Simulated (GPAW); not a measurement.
Records of electronic-structure calculations.

```
NaI (honeycomb monolayer): G0W0 with GPAW, start to end
1.0
     5.05731    0.00000    0.00000
    -2.52866    4.37976    0.00000
     0.00000    0.00000   11.40000
Na I
1 1
Direct
  0.33333 0.66667 0.49917
  0.66667 0.33333 0.50080
# method: DFT, LDA, plane waves, PAW (and 1 further level or step)
# program: GPAW 26.7.0
# settings of one run: cutoff 550 eV, GPAW PAW setups 1.2.1 data release, 6×6×1 k-mesh
# cost: 4 runs, 6.9 min in all on 4 MPI ranks of Arm Neoverse V1, shared host (the runs of this entry)
# notes: Values taken over the cell’s volume include its vacuum. The start is a generated structure, not a measured one. Limits: no spin-orbit coupling. Bands and cutoff are finite, so the gap is not at the basis limit. The miss can reach some tenths of an eV and take either sign; the mesh is an error of its own.
# LDA gap: 4.07 eV, indirect
# G0W0 gap on the mesh: 7.47 eV
# GW settings: 6×6×1 mesh, 190 bands, screening to 48 eV, full frequency, Hilbert transform
# known limits: not at the basis limit; no spin-orbit coupling
```

[Paths, hosts, dates, memory and timing lines, banners, echoed tables and standing remarks are left out of the program output.]

[Logs are printed without paths, hosts, clocks, repeated set-up lines and the standing remarks that a program may print on its own settings, such as how far it seeks lower states.]

[Runs of the session that timed out or met a known fault of the program may be left out.]

[Hosts, paths, dates, database ids (printed as entryN), source tags and the programs' standing remarks are cut or masked in the printed files.]
